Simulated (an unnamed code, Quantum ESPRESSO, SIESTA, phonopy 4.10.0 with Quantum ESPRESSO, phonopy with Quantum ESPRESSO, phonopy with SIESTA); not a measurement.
# Rb3TeH (Pm-3m): converging finite-displacement phonons

Aim: how the phonons of Rb3TeH (Pm-3m) from displaced cells move with one setting, and at what cost.

Calculated with Quantum ESPRESSO 7.5; DFT LDA, plane waves, GBRV ultrasoft pseudopotentials (first level).

The structure was built from a prototype and need not be the compound's stable phase.

**1. Set-up**

It takes space group Pm-3m (No. 221, cubic). Conventional cell: a = 7.087 Å, b = 7.087 Å, c = 7.087 Å, α = 90.00°, β = 90.00°, γ = 90.00°. Nearest to Te lie 6 Rb at 3.54 Å. Rb has 2 Te at 3.54 Å nearest. Farther neighbours and most contacts between anions are not listed.

**2. A probe with smearing**

A cheap run with smearing and empty bands tells whether the crystal has a gap, which sets the smearing width and the k meshes later on.

This step: DFT LDA, scalar-relativistic, plane waves, PAW; PAW set soft_1 (unnamed code).

File input.yaml:

```yaml
crystal:
  lattice:
    - [7.087, 0.0, 0.0]
    - [0.0, 7.087, 0.0]
    - [0.0, 0.0, 7.087]
  atoms:
    - { symbol: H, position: [0.0, 0.0, 0.0] }
    - { symbol: Te, position: [0.5, 0.5, 0.5] }
    - { symbol: Rb, position: [0.5, 0.5, 0.0] }
    - { symbol: Rb, position: [0.5, 0.0, 0.5] }
    - { symbol: Rb, position: [0.0, 0.5, 0.5] }
kpoints:
  mp_grid: { grid: [4, 4, 4] }
hamiltonian:
  xc: lda
  pseudopotentials: { kind: paw, paw: { folder: soft_1 }, xc_functional: pbe }
scf:
  occupations: { method: gaussian, width: 0.1 }
output:
  forces: true
  stress: true
  eigenvalues: true
```

Started as:

```bash
$ dft run input.yaml --threads 4 --pin off --max-ram 9216MiB --backend cpu --events-out ev --progress --plain --runs-dir out
```

Numbers of over 12 decimals in the logs are rounded to 6 here.

The log of the run:

```text
Engine: dft, x86_64-unknown-linux-gnu
Pseudopotentials: kind: paw
Pseudopotential: H, paw, valence charge 1, recommended cutoff 420 eV (normal), soft_1/H.paw
Pseudopotential: Te, paw, valence charge 16, recommended cutoff 420 eV (normal), soft_1/Te.paw
Pseudopotential: Rb, paw, valence charge 9, recommended cutoff 420 eV (normal), soft_1/Rb.paw
Functional definition: SPW92
  exchange = slater_x
  correlation = pw_c
Crystal: 5 atoms, lattice volume = 355.949 Å³
Basis set: ecut = 420 eV, 6979 PW (Γ)
Bands: 27, of which v1, the nominal top of the filled ones, is band 22 counted from 1 (21 counted from 0)
Symmetry: 48 space group operations
Space group: Pm-3m (ITA 221), of the structure as read, at distance tolerance 7.1e-5 Å
k-points: 10 of 64
Non-local potential: H, projectors of the file, l = 0: 2, l = 1: 1
Non-local potential: Te, projectors of the file, l = 0: 2, l = 1: 2, l = 2: 2, l = 3: 1
[...]
Σ components = -16356.456538   (vs F -16356.456538, Δ=0.00e0)
--- Forces (eV/Å), atoms counted from 1 ---
  atom   1  H     -0.00000000     0.00000000    -0.00000000
  atom   2  Te     0.00000000    -0.00000000    -0.00000000
  atom   3  Rb     0.00000000     0.00000000    -0.00000000
  atom   4  Rb     0.00000000    -0.00000000    -0.00000000
  atom   5  Rb     0.00000000    -0.00000000    -0.00000000
  max |Σ_I F_I| component: 1.80e-29 eV/Å
--- Stress (GPa, compression-positive) ---
       -1.007292       0.000000       0.000000
        0.000000      -1.007292       0.000000
        0.000000       0.000000      -1.007292
  P = ⅓ Tr σ = -1.0073 GPa (-10.073 kbar)
--- Band table (eV; the first three rows and the last of 10) ---
  k-point 0: bands = [... 18 lower, -0.2290, -0.2290, -0.2290, 0.1437, 2.0910, 3.1675, 3.1675, 3.7498]
  k-point 1: bands = [... 18 lower, -0.6040, -0.2510, -0.2510, 0.3260, 2.0065, 3.0855, 3.4216, 3.6886]
  k-point 2: bands = [... 18 lower, -0.8881, -0.2725, -0.2725, 0.4877, 1.8039, 3.1312, 3.6443, 3.6443]
  k-point 9: bands = [... 18 lower, -0.9240, -0.9240, -0.9240, 0.5454, 3.1325, 3.1325, 3.1325, 3.7404]
[key lines of the parts left out:]
SCF converged after 10 iterations
Free energy (F): -16356.456538 eV
Fermi energy:    1.171994 eV
```

Run time: 2.5 s. Hardware: 4 threads of Intel Xeon at 2.70GHz, shared host; peak memory 0.6 GiB; 8.4 s of CPU time.

Numbers from this step:

```yaml
pressure: -1.007 GPa
gap_on_the_k_mesh: 1.258 eV
volume_per_atom: 71.19 Å³
```

A gap of 1.3 eV opens on this mesh, so the crystal is taken as an insulator; the start stands at -1.0 GPa.

**3. The level's own cell, Quantum ESPRESSO LDA**

A level has its own equilibrium cell, which is sought here; levels that aren't relaxed below take the first one's cell. Plane waves with GBRV ultrasoft potentials: the basis doesn't move with the atoms and converges with the cutoff.

This step: DFT LDA, plane waves, GBRV ultrasoft pseudopotentials (Quantum ESPRESSO 7.5).

File relax.py:

```python
import os
import numpy as np
from ase.io import read, write
from ase.calculators.espresso import Espresso, EspressoProfile
from ase.constraints import FixSymmetry
from ase.optimize import BFGS
from ase.filters import FrechetCellFilter

def calculator(label):
    return Espresso(profile=EspressoProfile(command='mpirun -n 4 pw.x -nk 4', pseudo_dir=os.path.abspath('pseudo')), directory=label,
                    pseudopotentials={'H': 'H.upf', 'Te': 'Te.upf', 'Rb': 'Rb.upf'}, kpts=(4, 4, 4),
                    input_data=dict(ecutwfc=54.0, ecutrho=324.0, occupations='smearing', smearing='gaussian', degauss=0.002, conv_thr=1e-10,
                                    mixing_beta=0.7, electron_maxstep=200, tprnfor=True, tstress=True, disk_io='none'))

atoms = read('POSCAR')
atoms.set_constraint(FixSymmetry(atoms, symprec=1e-3))
atoms.calc = calculator('relax')
opt = BFGS(FrechetCellFilter(atoms), trajectory='relax.traj')
if not opt.run(fmax=0.002, steps=80):
    raise RuntimeError('relaxation not converged')
print('cell', atoms.cell.cellpar().round(4), 'volume per atom', round(atoms.get_volume() / len(atoms), 4))
```

File POSCAR:

```
H  Te Rb
 1.0000000000000000
     7.0869999999999997    0.0000000000000000    0.0000000000000000
     0.0000000000000000    7.0869999999999997    0.0000000000000000
     0.0000000000000000    0.0000000000000000    7.0869999999999997
 H   Te  Rb 
   1   1   3
Direct
  0.0000000000000000  0.0000000000000000  0.0000000000000000
  0.5000000000000000  0.5000000000000000  0.5000000000000000
  0.5000000000000000  0.5000000000000000  0.0000000000000000
  0.5000000000000000  0.0000000000000000  0.5000000000000000
  0.0000000000000000  0.5000000000000000  0.5000000000000000
```

Started as:

```bash
$ python relax.py
```

The log of the run:

```text
[clock times left out]
Step          Energy          fmax
BFGS:    0    -2552.031758        0.451530
BFGS:    1    -2552.040410        0.442949
BFGS:    2    -2552.215060        0.126584
BFGS:    3    -2552.226480        0.030383
BFGS:    4    -2552.227157        0.001500
cell [ 6.7131  6.7131  6.7131 90.     90.     90.    ] volume per atom 60.5069
```

Hardware: 4 MPI ranks.

Relaxation path:

| step | energy less that of the first step (eV) | volume (Å³) |
| --- | --- | --- |
| 1 | 0.0000 | 355.95 |
| 2 | -0.0087 | 354.57 |
| 3 | -0.1833 | 314.48 |
| 4 | -0.1947 | 299.74 |
| 5 | -0.1954 | 302.53 |

```csv
"conventional cell, symmetrised",before,after,change
a (Å),7.087,6.713,-5.3 %
b (Å),7.087,6.713,-5.3 %
c (Å),7.087,6.713,-5.3 %
volume (Å³/atom),71.19,60.51,-15.0 %
```

The relaxed structure:

```xyz
5
Lattice="6.7131 0.0000 0.0000 0.0000 6.7131 0.0000 0.0000 0.0000 6.7131" Properties=species:S:1:pos:R:3 pbc="T T T"
H     0.0000    0.0000    0.0000
Te    3.3566    3.3566    3.3566
Rb    3.3566    3.3566    0.0000
Rb    3.3566    0.0000    3.3566
Rb    0.0000    3.3566    3.3566
```

Worked out from the results:

| Item | Value |
| --- | --- |
| volume per atom | 60.51 Å³ |

The cutoff is raised for this step, since the stress converges more slowly than the forces and a low one would shrink the cell.

**4. Displaced cells, Quantum ESPRESSO LDA (own cell)**

At the zone centre all cells move alike, so single atoms of the unit cell are moved, by 0.02 Å along the few directions that symmetry leaves unlike. A plane-wave run of another program serves as the yardstick of the series.

File forces.py:

```python
import os
import numpy as np
from ase.io import read, write
from ase.calculators.espresso import Espresso, EspressoProfile
from glob import glob

def calculator(label):
    return Espresso(profile=EspressoProfile(command='mpirun -n 4 pw.x -nk 4', pseudo_dir=os.path.abspath('pseudo')), directory=label,
                    pseudopotentials={'H': 'H.upf', 'Te': 'Te.upf', 'Rb': 'Rb.upf'}, kpts=(4, 4, 4),
                    input_data=dict(ecutwfc=40.0, ecutrho=240.0, occupations='smearing', smearing='gaussian', degauss=0.002, conv_thr=1e-10,
                                    mixing_beta=0.7, electron_maxstep=200, tprnfor=True, tstress=False, disk_io='none'))

forces = []
for name in sorted(glob('POSCAR-*')):
    atoms = read(name, format='vasp')
    atoms.calc = calculator(name.replace('POSCAR', 'disp'))
    forces.append(atoms.get_forces())
    print(name, 'energy', round(atoms.get_potential_energy(), 6), 'eV  largest force', round(float(abs(forces[-1]).max()), 5), 'eV/A', flush=True)
np.save('forces.npy', np.array(forces))
```

File POSCAR:

```
H  Te Rb
 1.0000000000000000
     6.7131289000000027    0.0000000000000000    0.0000000000000000
     0.0000000000000000    6.7131289000000027    0.0000000000000000
     0.0000000000000000    0.0000000000000000    6.7131289000000027
 H   Te  Rb 
   1   1   3
Direct
  0.0000000000000000  0.0000000000000000  0.0000000000000000
  0.5000000000000000  0.5000000000000000  0.5000000000000000
  0.5000000000000000  0.5000000000000000  0.0000000000000000
  0.5000000000000000  0.0000000000000000  0.5000000000000000
  0.0000000000000000  0.5000000000000000  0.5000000000000000
```

File displace.py:

```python
import phonopy
from phonopy.interface.calculator import read_crystal_structure, write_supercells_with_displacements

cell, info = read_crystal_structure('POSCAR', interface_mode='vasp')
ph = phonopy.Phonopy(cell, supercell_matrix=[1, 1, 1], primitive_matrix='P')
ph.generate_displacements(distance=0.02)
write_supercells_with_displacements('vasp', ph.supercell, ph.supercells_with_displacements)
ph.save('phonopy_disp.yaml')
print(len(ph.supercells_with_displacements), 'displaced supercells of', len(ph.supercell), 'atoms')
```

Started as:

```bash
$ python displace.py
$ python forces.py
```

The log of the run:

```text
POSCAR-001 energy -2552.226966 eV  largest force 0.00538 eV/A
POSCAR-002 energy -2552.226232 eV  largest force 0.06472 eV/A
POSCAR-003 energy -2552.226531 eV  largest force 0.05368 eV/A
```

The largest force components lie between 0.0054 and 0.065 eV/Å. The forces are taken at 40 Ry, well under the cutoff of the relaxation, so they carry a larger basis error.

**5. Force constants by phonopy, Quantum ESPRESSO LDA (own cell)**

Forces over shifts give the constants, symmetry fills in the rest, and the drift of the forces is removed so that the acoustic modes vanish at Γ.

File phonons.py:

```python
import numpy as np
import phonopy

ph = phonopy.load('phonopy_disp.yaml', produce_fc=False, is_nac=False)
f = np.load('forces.npy')
ph.forces = f - f.mean(axis=1, keepdims=True)
ph.produce_force_constants()
ph.symmetrize_force_constants()
ph.run_qpoints([[0, 0, 0]])
print('THz', np.round(ph.qpoints.frequencies[0], 3))
ph.set_irreps([0, 0, 0], degeneracy_tolerance=0.05)
ph.show_irreps()
```

Started as:

```bash
$ python phonons.py
```

The log of the run:

```text
THz [-7.27  -7.27  -7.27  -0.739 -0.739 -0.739 -0.     0.     0.     1.727
  1.727  1.727  4.041  4.041  4.041]

-------------------------------
  Irreducible representations
-------------------------------
q-point: [0. 0. 0.]
Point group: m-3m
Point group at q-point: m-3m

Original rotation matrices:

     1         2         3         4         5         6
 --------  --------  --------  --------  --------  --------
  1  0  0  -1  0  0   0 -1  0   0  1  0  -1  0  0   1  0  0
  0  1  0   0 -1  0   1  0  0  -1  0  0   0 -1  0   0  1  0
  0  0  1   0  0 -1   0  0  1   0  0 -1   0  0  1   0  0 -1

     7         8         9        10        11        12
 --------  --------  --------  --------  --------  --------
  0  1  0   0 -1  0   1  0  0  -1  0  0   0 -1  0   0  1  0
 -1  0  0   1  0  0   0 -1  0   0  1  0  -1  0  0   1  0  0
  0  0  1   0  0 -1   0  0 -1   0  0  1   0  0 -1   0  0  1

    13        14        15        16        17        18
 --------  --------  --------  --------  --------  --------
 -1  0  0   1  0  0   0  1  0   0 -1  0   0  0  1   0  0 -1
  0  1  0   0 -1  0   1  0  0  -1  0  0   1  0  0  -1  0  0
  0  0 -1   0  0  1   0  0 -1   0  0  1   0  1  0   0 -1  0

    19        20        21        22        23        24
 --------  --------  --------  --------  --------  --------
  0  0  1   0  0 -1   0  0  1   0  0 -1   0  0  1   0  0 -1
  0 -1  0   0  1  0  -1  0  0   1  0  0   0  1  0   0 -1  0
  1  0  0  -1  0  0   0 -1  0   0  1  0  -1  0  0   1  0  0

    25        26        27        28        29        30
 --------  --------  --------  --------  --------  --------
  0  0 -1   0  0  1   0  0 -1   0  0  1   0  0 -1   0  0  1
  1  0  0  -1  0  0   0 -1  0   0  1  0  -1  0  0   1  0  0
  0 -1  0   0  1  0  -1  0  0   1  0  0   0  1  0   0 -1  0

    31        32        33        34        35        36
 --------  --------  --------  --------  --------  --------
  0  0 -1   0  0  1   0  1  0   0 -1  0   1  0  0  -1  0  0
[...]
37        38        39        40        41        42
 --------  --------  --------  --------  --------  --------
[...]
43        44        45        46        47        48
 --------  --------  --------  --------  --------  --------
[...]
Transformation matrix:

 1.000  0.000  0.000
 0.000  1.000  0.000
 0.000  0.000  1.000

Rotation matrices after transformation matrix:

     E         i        C4        S4       C4^2       sgh
 --------  --------  --------  --------  --------  --------
[...]
C4        S4       C4^2       sgh       C2        sgd
 --------  --------  --------  --------  --------  --------
[...]
C4^2       sgh       C2        sgd       C3        S6
 --------  --------  --------  --------  --------  --------
[...]
C2        sgd       C3        S6        C4        S4
 --------  --------  --------  --------  --------  --------
[...]
C3        S6        C2        sgd       C3        S6
 --------  --------  --------  --------  --------  --------
[...]
C4        S4        C3        S6        C4        S4
 --------  --------  --------  --------  --------  --------
[...]
0  1  0   0 -1  0   0  0  1   0  0 -1   0  0  1   0  0 -1
  1  0  0  -1  0  0   1  0  0  -1  0  0   0 -1  0   0  1  0

    C3        S6        C2        sgd       C3        S6
 --------  --------  --------  --------  --------  --------
  0 -1  0   0  1  0  -1  0  0   1  0  0   0 -1  0   0  1  0
  0  0  1   0  0 -1   0  0  1   0  0 -1   0  0 -1   0  0  1
 -1  0  0   1  0  0   0  1  0   0 -1  0   1  0  0  -1  0  0

    C2        sgd       C3        S6        C4        S4
 --------  --------  --------  --------  --------  --------
 -1  0  0   1  0  0   0  1  0   0 -1  0   1  0  0  -1  0  0
  0  0 -1   0  0  1   0  0 -1   0  0  1   0  0 -1   0  0  1
  0 -1  0   0  1  0  -1  0  0   1  0  0   0  1  0   0 -1  0

Character table:

  1 (  -7.270): T1u
    ( 3,   0.0) ( 3, 180.0) ( 1,   0.0) ( 1, 180.0) ( 1, 180.0) ( 1,   0.0)
    ( 1,   0.0) ( 1, 180.0) ( 1, 180.0) ( 1,   0.0) ( 1, 180.0) ( 1,   0.0)
    ( 1, 180.0) ( 1,   0.0) ( 1, 180.0) ( 1,   0.0) ( 0,   0.0) ( 0,   0.0)
    ( 1, 180.0) ( 1,   0.0) ( 0,   0.0) ( 0,   0.0) ( 1,   0.0) ( 1, 180.0)
    ( 0,   0.0) ( 0,   0.0) ( 1, 180.0) ( 1,   0.0) ( 0,   0.0) ( 0,   0.0)
    ( 1,   0.0) ( 1, 180.0) ( 0,   0.0) ( 0,   0.0) ( 1,   0.0) ( 1, 180.0)
    ( 0,   0.0) ( 0,   0.0) ( 1, 180.0) ( 1,   0.0) ( 0,   0.0) ( 0,   0.0)
    ( 1, 180.0) ( 1,   0.0) ( 0,   0.0) ( 0,   0.0) ( 1,   0.0) ( 1, 180.0)

  4 (  -0.739): T2u
    ( 3,   0.0) ( 3, 180.0) ( 1, 180.0) ( 1,   0.0) ( 1, 180.0) ( 1,   0.0)
    ( 1, 180.0) ( 1,   0.0) ( 1, 180.0) ( 1,   0.0) ( 1,   0.0) ( 1, 180.0)
    ( 1, 180.0) ( 1,   0.0) ( 1,   0.0) ( 1, 180.0) ( 0,   0.0) ( 0,   0.0)
    ( 1,   0.0) ( 1, 180.0) ( 0,   0.0) ( 0,   0.0) ( 1, 180.0) ( 1,   0.0)
    ( 0,   0.0) ( 0,   0.0) ( 1,   0.0) ( 1, 180.0) ( 0,   0.0) ( 0,   0.0)
    ( 1, 180.0) ( 1,   0.0) ( 0,   0.0) ( 0,   0.0) ( 1, 180.0) ( 1,   0.0)
    ( 0,   0.0) ( 0,   0.0) ( 1,   0.0) ( 1, 180.0) ( 0,   0.0) ( 0,   0.0)
    ( 1,   0.0) ( 1, 180.0) ( 0,   0.0) ( 0,   0.0) ( 1, 180.0) ( 1,   0.0)

  7 (  -0.000): T1u
[...]
10 (   1.727): T1u
[...]
13 (   4.041): T1u
    ( 3,   0.0) ( 3, 180.0) ( 1,   0.0) ( 1, 180.0) ( 1, 180.0) ( 1,   0.0)
    ( 1,   0.0) ( 1, 180.0) ( 1, 180.0) ( 1,   0.0) ( 1, 180.0) ( 1,   0.0)
    ( 1, 180.0) ( 1,   0.0) ( 1, 180.0) ( 1,   0.0) ( 0,   0.0) ( 0,   0.0)
    ( 1, 180.0) ( 1,   0.0) ( 0,   0.0) ( 0,   0.0) ( 1,   0.0) ( 1, 180.0)
    ( 0,   0.0) ( 0,   0.0) ( 1, 180.0) ( 1,   0.0) ( 0,   0.0) ( 0,   0.0)
    ( 1,   0.0) ( 1, 180.0) ( 0,   0.0) ( 0,   0.0) ( 1,   0.0) ( 1, 180.0)
    ( 0,   0.0) ( 0,   0.0) ( 1, 180.0) ( 1,   0.0) ( 0,   0.0) ( 0,   0.0)
    ( 1, 180.0) ( 1,   0.0) ( 0,   0.0) ( 0,   0.0) ( 1,   0.0) ( 1, 180.0)
```

Worked out from the results:

```
highest optical zone-centre mode (no LO-TO term) : 134.8 cm⁻¹
lowest optical zone-centre mode                  : -242.5 cm⁻¹
```

No LO-TO term; unit eigenvectors of the mass-weighted matrix. Modes at Γ, with each element's share of the kinetic energy (negative means imaginary):

```csv
mode,frequency (cm⁻¹),symmetry,H %,Te %,Rb %
1,-242.5,T1u,96,1,4
2,-242.5,T1u,96,1,4
3,-242.5,T1u,96,1,4
4,-24.6,T2u,0,0,100
5,-24.6,T2u,0,0,100
6,-24.6,T2u,0,0,100
7,0.0,T1u,0,33,67
8,0.0,T1u,0,33,67
9,0.0,T1u,0,33,67
10,57.6,T1u,4,32,64
11,57.6,T1u,4,32,64
12,57.6,T1u,4,32,64
13,134.8,T1u,0,34,66
14,134.8,T1u,0,34,66
15,134.8,T1u,0,34,66
```

Displacements in mode 2 (-242.5 cm⁻¹), the largest set to 1:
```
H1   0.00  0.00  1.00
Te2  0.00  0.00  0.01
Rb3  0.00  0.00  0.01
Rb4  0.00  0.00 -0.01
Rb5  0.00  0.00 -0.01
```

Displacements in mode 14 (134.8 cm⁻¹), the largest set to 1:
```
H1   0.00  0.04 -0.22
Te2  0.00  0.11 -0.59
Rb3  0.00  0.01  1.00
Rb4  0.00 -0.18 -0.06
Rb5  0.01  0.01 -0.06
```

The lowest optical mode at Γ is imaginary, 242i cm⁻¹.

**6. Forces on displaced atoms, shift 0.02 Å**

A small shift can drown in the noise of the forces and a large one picks up anharmonic terms, so the shift is scanned. Strictly confined atomic orbitals (DZP) keep the basis small; forces then carry an error of the basis and a ripple from the real-space grid.

This step: DFT LDA, numerical atomic orbitals (DZP), PseudoDojo norm-conserving pseudopotentials converted to PSML (SIESTA 5.4.2).

File forces.py:

```python
import os
import numpy as np
from ase.io import read, write
from ase.units import Rydberg
from ase.calculators.siesta import Siesta
from ase.calculators.siesta.parameters import Species
from glob import glob

def calculator(label):
    return Siesta(label='siesta', directory=label, command='mpirun -n 4 siesta < PREFIX.fdf > PREFIX.out', xc='PW92', basis_set='DZP',
                  energy_shift=0.005 * Rydberg, mesh_cutoff=800 * Rydberg, spin='non-polarized', pseudo_path=os.path.abspath('pseudo'), symlink_pseudos=True,
                  species=[Species(symbol=e, basis_set='DZP', pseudopotential=e + '.psml') for e in ['H', 'Te', 'Rb']],
                  fdf_arguments={'kgrid.MonkhorstPack': ['4 0 0 0.0', '0 4 0 0.0', '0 0 4 0.0'], 'SCF.DM.Tolerance': 1e-6, 'MaxSCFIterations': 200, 'SCF.MustConverge': True,
                                 'ElectronicTemperature': '0.01 eV', 'SCF.Mixer.Weight': 0.2, 'SCF.Mixer.History': 8, 'Diag.ParallelOverK': True,
                                 'Grid.CellSampling': ['0.5 0.5 0.0', '0.5 0.0 0.5', '0.0 0.5 0.5']})

forces = []
for name in sorted(glob('POSCAR-*')):
    atoms = read(name, format='vasp')
    atoms.calc = calculator(name.replace('POSCAR', 'disp'))
    forces.append(atoms.get_forces())
    print(name, 'energy', round(atoms.get_potential_energy(), 6), 'eV  largest force', round(float(abs(forces[-1]).max()), 5), 'eV/A', flush=True)
np.save('forces.npy', np.array(forces))
```

POSCAR is that of step 4.

displace.py is that of step 4.

Started as:

```bash
$ python displace.py
$ python forces.py
```

The log of the run:

```text
POSCAR-001 energy -5074.852701 eV  largest force 0.0056 eV/A
POSCAR-002 energy -5074.851724 eV  largest force 0.0943 eV/A
POSCAR-003 energy -5074.8522 eV  largest force 0.07204 eV/A
```

Hardware: 4 MPI ranks.

The largest force components lie between 0.0056 and 0.094 eV/Å.

(Part 1 of 3 ends here.)

[Host names and launcher messages were left out of these logs when they were recorded.]

[Logs are printed without paths, hosts, clocks, repeated set-up lines and the standing remarks that a program may print on its own settings, such as how far it seeks lower states.]

[Hosts, paths, dates, database ids (printed as entryN), source tags and the programs' standing remarks are cut or masked in the printed files.]
